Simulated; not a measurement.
**linear Ba chain: one chain at several levels of theory**

Wanted: the relaxed geometry and the open channels of the linear Ba chain, by several methods.

Main program and level: unnamed code; DFT PBE, plane waves, PAW; relaxation of a chain's period, in the first sound run; inputs show where later runs differ.

**1. The structure**

The cell holds 1 atom: 1 Ba. Cell: a = 12.000 Å, b = 12.000 Å, c = 3.999 Å, α = 90.0°, β = 90.0°, γ = 90.0°. Vacuum lies along a and b. The structure's axis is c.

**2. Relaxation of atoms and period, level PBE, cutoff 420 eV**

Band widths follow the bond lengths, so the chain is relaxed first. The atoms and the third cell vector are free; the box across stays fixed as vacuum. Moments are seeded so that a magnetic state can form if it lies lower. A Fermi-Dirac smearing is set since the result may be a metal. The pressure printed is a third of the stress's trace over the whole box, vacuum included; only the stress along the axis is relaxed.

File input.yaml:

```yaml
crystal:
  lattice:
    - [12.0, 0.0, 0.0]
    - [0.0, 12.0, 0.0]
    - [0.0, 0.0, 3.999]
  atoms:
    - { symbol: Ba, position: [0.5, 0.5, 0.0], spin: 0.5 }
magnetization:
  spin_polarized: true
kpoints:
  mp_grid: { grid: [1, 1, 21] }
scf:
  occupations: { method: fermi_dirac, width: 0.05 }
hamiltonian:
  xc: pbe
relax:
  cell: { fix: [a, b, alpha, beta, gamma] }
  max_steps: 60
```

Run with:

```console
$ dft run input.yaml --threads 4 --pin off --max-ram 16384MiB --backend cpu --events-out ev --progress --plain --runs-dir out
```

Numbers of over 12 decimals in the logs are rounded to 6 here.

The log of the run:

```text
Engine: dft, aarch64-unknown-linux-gnu
Pseudopotentials: kind: paw
Pseudopotential: Ba, paw, valence charge 10, recommended cutoff 420 eV (normal), Ba.paw
Functional definition: PBE
  parameter kappa = 0.804
  parameter beta = 0.066725
  exchange = pbe_x(kappa = kappa, mu = beta*pi^2/3)
  correlation = pbe_c(beta = beta)
Crystal: 1 atoms, lattice volume = 575.856 Å³
Basis set: ecut = 420 eV, 11237 PW (Γ), exchange–correlation on 162×162×54 points (8 copies of the dense FFT grid, shifted against one another)
Bands: 10, of which v1, the nominal top of the filled ones, is band 5 counted from 1 (4 counted from 0)
Symmetry: 16 space group operations
Space group: P4/mmm (ITA 123), of the structure as read, at distance tolerance 8.3e-5 Å
Magnetic group: BNS 123.339 (UNI 999), of the structure as read, at distance tolerance 8.3e-5 Å
k-points: 11 of 21
Non-local potential: Ba, projectors of the file, l = 0: 3, l = 1: 2, l = 2: 2, l = 3: 2
PAW form: soft (Blöchl's): semilocal exchange-correlation on the pseudo side does not see the compensation charge
PAW one-centre angular grid: Ba, 194 points (default); XC on 64 Gauss nodes
Initial density: superposition of atomic densities (neutral atoms: chi_scale 0, normalization atom)
Starting moments: Σ|m| = 0.5 μB on 1 of 1 site
Initial wavefunctions: pseudopotential atomic-orbital guess
Functional: x = pbe(κ = 0.804, μ = 0.219515), c = pbe(β = 0.066725)
SCF iter   1: F=—  HF=-5948.264687 eV  |F-HF|=—  |Δ(HF+E_count)|=         —  Δρ=4.07e-3 (↑3.90e-3 ↓4.07e-3)  dr2=1.15e0  dr2_m=2.63e-2  M=0.317 μB ∫|m|=0.317 μB  β_m=0.30  ethr=3.10e-3  ⟨swp⟩=10.3  Hψ=2274  notcnv=0
preconditioner: auto → LDOS  [metal: Δε(μ)=0.051 eV  Ē_g=1.634 eV  σ=0.050 eV  W_gap=0.24  n_scr=20 (ndim 8)  ℏωp=2.2 eV  f_vac=0.648  D(μ)=4.32/eV (n_scr^D=12)]
spin=Collinear: LDOS preconditioning applied to the charge; magnetization (m = ρ↑ − ρ↓) channel mixes plain (no charge-response kernel on spin).
SCF iter   2: F=—  HF=-5948.174931 eV  |F-HF|=—  |Δ(HF+E_count)|=   8.98e-2  Δρ=3.04e-3 (↑3.04e-3 ↓3.02e-3)  dr2=7.32e-1  dr2_m=1.32e-2  M=0.352 μB ∫|m|=0.352 μB  β_m=0.30  ethr=3.10e-3  ⟨swp⟩=1.4  Hψ=406  notcnv=0
SCF iter   3: F=—  HF=-5948.023293 eV  |F-HF|=—  |Δ(HF+E_count)|=   1.52e-1  Δρ=1.52e-3 (↑1.52e-3 ↓1.47e-3)  dr2=2.63e-2  dr2_m=7.05e-3  M=0.426 μB ∫|m|=0.426 μB  β_m=0.30  ethr=3.10e-3  ⟨swp⟩=3.9  Hψ=474  notcnv=0
SCF iter   4: F=—  HF=-5948.036378 eV  |F-HF|=—  |Δ(HF+E_count)|=   1.31e-2  Δρ=1.13e-3 (↑1.13e-3 ↓9.59e-4)  dr2=1.51e-2  dr2_m=3.90e-3  M=0.489 μB ∫|m|=0.489 μB  β_m=1.00  ethr=2.63e-4  ⟨swp⟩=2.5  Hψ=385  notcnv=0
SCF iter   5: F=—  HF=-5948.062545 eV  |F-HF|=—  |Δ(HF+E_count)|=   2.62e-2  Δρ=6.46e-4 (↑6.46e-4 ↓5.56e-4)  dr2=1.51e-3  dr2_m=1.62e-3  M=0.682 μB ∫|m|=0.683 μB  β_m=1.00  ethr=1.51e-4  ⟨swp⟩=3.1  Hψ=439  notcnv=0
SCF iter   6: F=—  HF=-5948.077636 eV  |F-HF|=—  |Δ(HF+E_count)|=   1.51e-2  Δρ=3.33e-4 (↑3.33e-4 ↓3.27e-4)  dr2=4.02e-4  dr2_m=5.00e-4  M=0.785 μB ∫|m|=0.788 μB  β_m=1.00  ethr=1.51e-5  ⟨swp⟩=2.1  Hψ=433  notcnv=0
SCF iter   7: F=—  HF=-5948.082029 eV  |F-HF|=—  |Δ(HF+E_count)|=   4.39e-3  Δρ=1.45e-4 (↑1.45e-4 ↓1.36e-4)  dr2=9.69e-5  dr2_m=8.27e-5  M=0.830 μB ∫|m|=0.834 μB  β_m=1.00  ethr=4.02e-6  ⟨swp⟩=2.7  Hψ=432  notcnv=0
SCF iter   8: F=—  HF=-5948.082870 eV  |F-HF|=—  |Δ(HF+E_count)|=   8.41e-4  Δρ=7.16e-5 (↑3.88e-5 ↓7.16e-5)  dr2=9.64e-5  dr2_m=1.20e-5  M=0.849 μB ∫|m|=0.853 μB  β_m=0.30  ethr=9.69e-7  ⟨swp⟩=2.4  Hψ=377  notcnv=0
Mixer restart at iter 8: flushing history
spin-set hold released at iteration 8 (site moments contracting): the magnetisation degrees of freedom join the quasi-Newton model from the next iteration; the mixer history was flushed
SCF iter   9: F=—  HF=-5948.082961 eV  |F-HF|=—  |Δ(HF+E_count)|=   9.12e-5  Δρ=5.92e-5 (↑3.26e-5 ↓5.92e-5)  dr2=5.85e-5  dr2_m=8.69e-6  M=0.852 μB ∫|m|=0.855 μB  β_m=0.65  ethr=9.64e-7  ⟨swp⟩=1.3  Hψ=227  notcnv=0
SCF iter  10: F=—  HF=-5948.083095 eV  |F-HF|=—  |Δ(HF+E_count)|=   1.34e-4  Δρ=1.51e-5 (↑1.34e-5 ↓1.51e-5)  dr2=6.63e-7  dr2_m=9.86e-7  M=0.862 μB ∫|m|=0.866 μB  β_m=0.82  ethr=5.85e-7  ⟨swp⟩=3.0  Hψ=329  notcnv=0
SCF iter  11: F=—  HF=-5948.083106 eV  |F-HF|=—  |Δ(HF+E_count)|=   1.12e-5  Δρ=4.56e-6 (↑4.56e-6 ↓4.26e-6)  dr2=5.11e-8  dr2_m=9.44e-8  M=0.865 μB ∫|m|=0.869 μB  β_m=0.91  ethr=1.00e-9  ⟨swp⟩=3.1  Hψ=873  notcnv=0
SCF iter  12: F=—  HF=-5948.083107 eV  |F-HF|=—  |Δ(HF+E_count)|=   1.00e-6  Δρ=1.73e-6 (↑1.73e-6 ↓1.37e-6)  dr2=3.29e-8  dr2_m=1.00e-8  M=0.866 μB ∫|m|=0.869 μB  β_m=0.96  ethr=5.11e-10  ⟨swp⟩=4.8  Hψ=657  notcnv=0
SCF iter  13: F=—  HF=-5948.083107 eV  |F-HF|=—  |Δ(HF+E_count)|=   1.16e-7  Δρ=4.30e-7 (↑3.88e-7 ↓4.30e-7)  dr2=2.00e-9  dr2_m=6.10e-10  M=0.866 μB ∫|m|=0.870 μB  β_m=0.91  ethr=3.29e-10  ⟨swp⟩=4.0  Hψ=585  notcnv=0
SCF iter  14: F=-5948.083107 eV  HF=-5948.083107 eV  |F-HF|=5.36e-10  |Δ(HF+E_count)|=   6.48e-9  Δρ=1.42e-7 (↑8.66e-8 ↓1.42e-7)  dr2=1.61e-10  dr2_m=5.67e-11  M=0.866 μB ∫|m|=0.870 μB  ethr=2.00e-11  ⟨swp⟩=3.3  Hψ=541  notcnv=0
SCF 1 converged in 14 iterations: F = -5948.083107 eV  dr2 = 1.61e-10
  greatest PAW one-centre occupation: 0.959 electrons in one spin orbital (limit 2), on the Ba atom at site 0 (counted from 0), in its partial waves of l = 0
relax step   1: F+E_penalty+E_count = -5948.08310683 eV  Δ(F+E_penalty+E_count) = +0.000e0 eV  max|allowed force component| = 0.000e0 eV/Å  Δτ_max = 0.0000 Å  P = +0.019 GPa  Ω = 575.856 Å³  fix = [a, b, alpha, beta, gamma]  reactions: a -0.009, b -0.009 GPa  (14 SCF iters, dr2 threshold 1.00e-7 eV, accepted)
Crystal: 1 atoms, lattice volume = 577.079 Å³
Initial density: handed on by an earlier stage of this run
Starting moments: Σ|m| = 0.5 μB on 1 of 1 site; this step starts from the density that it was given
Initial wavefunctions: those handed on with the density
iter 1 solved again at ethr=1.74e-7 eV; its pass at ethr=3.10e-3 eV (dr2=1.74e-5 eV) is discarded
SCF iter   1: F=—  HF=-5948.083598 eV  |F-HF|=—  |Δ(HF+E_count)|=         —  Δρ=2.71e-5 (↑2.71e-5 ↓1.31e-5)  dr2=2.45e-5  dr2_m=1.08e-6  M=0.862 μB ∫|m|=0.865 μB  β_m=0.30  ethr=1.74e-7  ⟨swp⟩=3.5  Hψ=2274  notcnv=0
preconditioner: auto → LDOS  [metal: Δε(μ)=0.059 eV  Ē_g=1.603 eV  σ=0.050 eV  W_gap=0.27  n_scr=20 (ndim 8)  ℏωp=2.2 eV  f_vac=0.684  D(μ)=1.98/eV (n_scr^D=8)]
spin=Collinear: LDOS preconditioning applied to the charge; magnetization (m = ρ↑ − ρ↓) channel mixes plain (no charge-response kernel on spin).
[...]
SCF iter   4: F=—  HF=-5948.086775 eV  |F-HF|=—  |Δ(HF+E_count)|=   5.56e-5  Δρ=8.28e-6 (↑5.74e-6 ↓8.28e-6)  dr2=1.74e-6  dr2_m=1.81e-7  M=0.782 μB ∫|m|=0.788 μB  β_m=0.90  ethr=2.86e-7  ⟨swp⟩=2.6  Hψ=357  notcnv=0
SCF iter   5: F=—  HF=-5948.086829 eV  |F-HF|=—  |Δ(HF+E_count)|=   5.44e-5  Δρ=2.90e-6 (↑2.62e-6 ↓2.90e-6)  dr2=1.63e-7  dr2_m=2.80e-8  M=0.782 μB ∫|m|=0.787 μB  β_m=0.95  ethr=1.74e-8  ⟨swp⟩=2.9  Hψ=346  notcnv=0
iter 6 did not close the SCF: its close was put off for a magnetic moment that had not settled (scf_convergence_deferred on its scf_iter line)
SCF iter   6: F=-5948.086830 eV  HF=-5948.086830 eV  |F-HF|=3.22e-8  |Δ(HF+E_count)|=   5.17e-7  Δρ=1.09e-6 (↑7.72e-7 ↓1.09e-6)  dr2=1.05e-8  dr2_m=4.14e-9  M=0.782 μB ∫|m|=0.787 μB  β_m=0.97  ethr=1.19e-10  ⟨swp⟩=3.7  Hψ=871  notcnv=0
iter 7 did not close the SCF: its close was put off for a magnetic moment that had not settled (scf_convergence_deferred on its scf_iter line)
SCF iter   7: F=-5948.086830 eV  HF=-5948.086830 eV  |F-HF|=4.09e-9  |Δ(HF+E_count)|=   6.41e-8  Δρ=4.02e-7 (↑4.02e-7 ↓3.03e-7)  dr2=7.89e-10  dr2_m=5.90e-10  M=0.782 μB ∫|m|=0.787 μB  β_m=0.99  ethr=1.05e-10  ⟨swp⟩=2.6  Hψ=823  notcnv=0
iter 8 did not close the SCF: its close was put off for a magnetic moment that had not settled (scf_convergence_deferred on its scf_iter line)
SCF iter   8: F=-5948.086830 eV  HF=-5948.086830 eV  |F-HF|=5.87e-10  |Δ(HF+E_count)|=   8.23e-9  Δρ=1.75e-7 (↑1.26e-7 ↓1.75e-7)  dr2=2.10e-10  dr2_m=1.09e-10  M=0.782 μB ∫|m|=0.787 μB  β_m=0.99  ethr=7.89e-12  ⟨swp⟩=2.0  Hψ=763  notcnv=0
SCF iter   9: F=-5948.086830 eV  HF=-5948.086830 eV  |F-HF|=2.73e-11  |Δ(HF+E_count)|=   1.63e-9  Δρ=4.39e-8 (↑3.72e-8 ↓4.39e-8)  dr2=7.93e-12  dr2_m=8.22e-12  M=0.782 μB ∫|m|=0.787 μB  ethr=2.10e-12  ⟨swp⟩=1.5  Hψ=694  notcnv=0
SCF 3 converged in 9 iterations: F = -5948.086830 eV  dr2 = 7.93e-12
relax step   3: F+E_penalty+E_count = -5948.08682964 eV  Δ(F+E_penalty+E_count) = -3.175e-3 eV  max|allowed force component| = 0.000e0 eV/Å  Δτ_max = 0.0000 Å  P = -0.008 GPa  Ω = 592.272 Å³  energy of the carried Pulay correction = -1.042e-5 eV  fix = [a, b, alpha, beta, gamma]  reactions: a -0.009, b -0.009 GPa  (9 SCF iters, dr2 threshold 1.19e-8 eV, accepted)
Basis set: ecut = 420 eV, 11557 PW (Γ), exchange–correlation on 162×162×60 points (8 copies of the dense FFT grid, shifted against one another)
Initial wavefunctions: pseudopotential atomic-orbital guess (no wavefunctions were taken with the density)
iter 1 solved again at ethr=1.16e-5 eV; its pass at ethr=3.10e-3 eV (dr2=1.16e-3 eV) is discarded
SCF iter   1: F=—  HF=-5948.086779 eV  |F-HF|=—  |Δ(HF+E_count)|=         —  Δρ=2.03e-6 (↑1.36e-6 ↓2.03e-6)  dr2=3.19e-8  dr2_m=4.06e-9  M=0.782 μB ∫|m|=0.787 μB  β_m=0.30  ethr=1.16e-5  ⟨swp⟩=2.4  Hψ=2788  notcnv=0
eigensolver tolerance schedule: the retry pair's looser diagonalisation over-reported the residual by 36336.71 of it (diagonalisation noise at an unbounded share of the residual, at the tolerance the schedule requests for it); recorded, not acted on — ethr = c·dr2/N_el stays at c = 1.0e-1
preconditioner: auto → Resta (q_TF=auto, 1.382 Å⁻¹)  ε∞=3.0  [insulator: Δε(μ)=0.147 eV  Ē_g=1.538 eV  σ=0.050 eV  W_gap=0.50  n_scr=20 (ndim 8)  ℏωp=2.2 eV  f_vac=0.682  D(μ)=1.87/eV (n_scr^D=8)  ε∞_Penn≈3.0  vacuum switching on, ρ_ref=1.7e-4 e/Å³]
spin=Collinear: Resta preconditioning applied to the charge; magnetization (m = ρ↑ − ρ↓) channel mixes plain (no charge-response kernel on spin).
SCF iter   2: F=—  HF=-5948.086839 eV  |F-HF|=—  |Δ(HF+E_count)|=   5.97e-5  Δρ=7.80e-7 (↑7.69e-7 ↓7.80e-7)  dr2=4.39e-9  dr2_m=3.28e-10  M=0.782 μB ∫|m|=0.788 μB  β_m=0.27  ethr=3.19e-10  ⟨swp⟩=4.0  Hψ=529  notcnv=0
SCF iter   3: F=—  HF=-5948.086840 eV  |F-HF|=—  |Δ(HF+E_count)|=   1.38e-6  Δρ=6.16e-7 (↑6.14e-7 ↓6.16e-7)  dr2=2.41e-9  dr2_m=2.11e-10  M=0.782 μB ∫|m|=0.788 μB  β_m=0.63  ethr=4.39e-11  ⟨swp⟩=2.5  Hψ=276  notcnv=0
SCF iter   4: F=—  HF=-5948.086841 eV  |F-HF|=—  |Δ(HF+E_count)|=   1.30e-6  Δρ=7.34e-8 (↑6.11e-8 ↓7.34e-8)  dr2=1.32e-10  dr2_m=1.70e-12  M=0.782 μB ∫|m|=0.788 μB  β_m=0.82  ethr=2.41e-11  ⟨swp⟩=3.0  Hψ=379  notcnv=0
SCF iter   5: F=—  HF=-5948.086841 eV  |F-HF|=—  |Δ(HF+E_count)|=   1.37e-8  Δρ=4.69e-8 (↑2.79e-8 ↓4.69e-8)  dr2=2.61e-11  dr2_m=2.58e-12  M=0.782 μB ∫|m|=0.788 μB  β_m=0.78  ethr=1.32e-12  ⟨swp⟩=4.1  Hψ=375  notcnv=0
SCF iter   6: F=—  HF=-5948.086841 eV  |F-HF|=—  |Δ(HF+E_count)|=  8.25e-10  Δρ=3.87e-8 (↑1.92e-8 ↓3.87e-8)  dr2=1.53e-11  dr2_m=1.81e-12  M=0.782 μB ∫|m|=0.788 μB  β_m=0.89  ethr=1.00e-12  ⟨swp⟩=5.9  Hψ=775  notcnv=0
SCF iter   7: F=-5948.086841 eV  HF=-5948.086841 eV  |F-HF|=3.55e-11  |Δ(HF+E_count)|=  4.21e-10  Δρ=2.42e-8 (↑1.17e-8 ↓2.42e-8)  dr2=5.57e-12  dr2_m=8.06e-13  M=0.782 μB ∫|m|=0.788 μB  ethr=1.00e-12  ⟨swp⟩=5.7  Hψ=744  notcnv=0
SCF 4 converged in 7 iterations: F = -5948.086841 eV  dr2 = 5.57e-12
relax step   4: F+E_penalty+E_count = -5948.08684139 eV  Δ(F+E_penalty+E_count) = -1.175e-5 eV  max|allowed force component| = 0.000e0 eV/Å  Δτ_max = 0.0000 Å  P = -0.008 GPa  Ω = 592.272 Å³  fix = [a, b, alpha, beta, gamma]  reactions: a -0.009, b -0.009 GPa  stress off target by 5.18e-3 GPa on what of the cell is left free  SCF on the basis re-selected at this cell (its energy is not comparable with the rows above)  (7 SCF iters)
basis re-selected at this cell: Δ(F+E_penalty+E_count) = -1.175e-5 eV, ΔP = +0.000 GPa vs the last step (what re-selecting the basis moved, of the pressure what is left beyond the Pulay correction that the steps carried, after the strain that the cell walked since its last selection, with what the two solves' SCF thresholds leave and, on support functions, any second-order correction that the steps lacked; it is no measure of the basis error at this ecutwfc). The dense FFT grid was sized anew with the basis: this SCF ran on 81×81×30 points, the steps before it on 81×81×27, so part of this shift can come from that change (see relax.cell in the input reference). [rest of the remark cut]
SCF converged after 7 iterations
Magnetization: 0.7822 μB (5.3911 up, 4.6089 down)
Absolute magnetization: 0.7891 μB (∫|ρ↑−ρ↓|, with the PAW one-centre terms)
Spin contamination: 0.0057 ħ² per cell (⟨S²⟩ above its minimum at these occupations)
Per-site moments (μB) at R_I (Å): [(0.345628, 1.696612)]
Free energy (F): -5948.086841 eV
Harris-Foulkes:  -5948.086841 eV  (|F-HF|=3.55e-11)
Internal energy: -5948.070488 eV  (E = F + TS)
E sigma→0 (E₀):  -5948.078665 eV
Entropy (-TS):   -0.016354 eV (-16.354 meV/atom)
Fermi energy:    -1.300906 eV
--- Per-component energies (eV) ---
  E_band       = -165.283108
  E_kinetic    = 165.377979
  E_local      = -1089.936993  (includes V_loc(G=0)·N_el)
  E_nonlocal   = 57.166255
  E_hartree    = 434.745103
  E_xc         = -165.058938
  E_vxc        = -131.615478  (∫ρ·V_xc dr)
  E_paw        = -5225.829391  (= ΣΔE_a)
  E_vpaw       = -35.765105  (= ΣTr[D̂ρ^β])
  E_aug_tail   = -0.000002  (compensation charges beyond the density's cutoff)
  E_ewald      = -124.534501
  E_smearing   = -0.016354  (= −TS)
  E_closure    = 0.000000  (closes the sum)
  Σ components = -5948.086841   (vs F -5948.086841, Δ=0.00e0)
--- Forces (eV/Å), atoms counted from 1 ---
  atom   1  Ba     0.00000000    -0.00000000    -0.00000000
  max |Σ_I F_I| component: 1.26e-29 eV/Å
--- Stress (GPa, compression-positive) ---
       -0.008698       0.000000      -0.000000
        0.000000      -0.008698      -0.000000
       -0.000000      -0.000000      -0.005176
  P = ⅓ Tr σ = -0.0075 GPa (-0.075 kbar)
--- Relaxed structure (3 steps of the walk, 3 accepted, 1 SCFs on fresh bases) ---
  F+E_penalty+E_count = -5948.08684139 eV   max|allowed force component| = 0.000e0 eV/Å   (the final SCF, on the basis selected at the relaxed cell)
  cell:  # Å, volume = 592.2720 Å³
    - [12.0, 0.0, 0.0]
    - [0.0, 12.0, 0.0]
    - [0.0, 0.0, 4.113000]
  atoms:
    - { symbol: Ba, position: [0.5, 0.5, 0.0] }
```

Run time: 14 s. Hardware: 4 threads of Arm Neoverse V1, shared host; peak memory 0.76 GiB; 54 s of CPU time.

Step by step:

```csv
step,energy less that of the first step (eV),largest force component (eV/Å),pressure (GPa),volume (Å³)
1,0.0000,0.0000,0.02,575.86
2,-0.0005,0.0000,0.02,577.08
3,-0.0037,0.0000,-0.01,592.27
4*,-0.0037,0.0000,-0.01,592.27
```

Relaxation steps marked * repeat the geometry before them on a plane-wave basis chosen anew for their cell, so energy and pressure can jump there.

```csv
cell as run,before,after,change
c (Å),3.999,4.113,+2.9 %
```

The relaxed structure:

```
Ba
1.0
    12.00000    0.00000    0.00000
     0.00000   12.00000    0.00000
     0.00000    0.00000    4.11300
Ba
1
Direct
  0.50000 0.50000 0.00000
```

This step gave:

```yaml
energy_at_zero_smearing: -5948.0787 eV
total_moment: 0.7822 μB
absolute_moment: 0.7891 μB
cell_length_along_the_wire: 4.113 Å
```

Site moment by atom:

| atom | site moment (μB) |
| --- | --- |
| Ba1 | 0.346 |

The cell's length comes to 4.113 Å with an absolute moment of 0.79 μB a cell.

[end of part 1 of 3]

[Logs are printed without paths, hosts, clocks, repeated set-up lines and the standing remarks that a program may print on its own settings, such as how far it seeks lower states.]

[Hosts, paths, dates, database ids (printed as entryN), source tags and the programs' standing remarks are cut or masked in the printed files.]
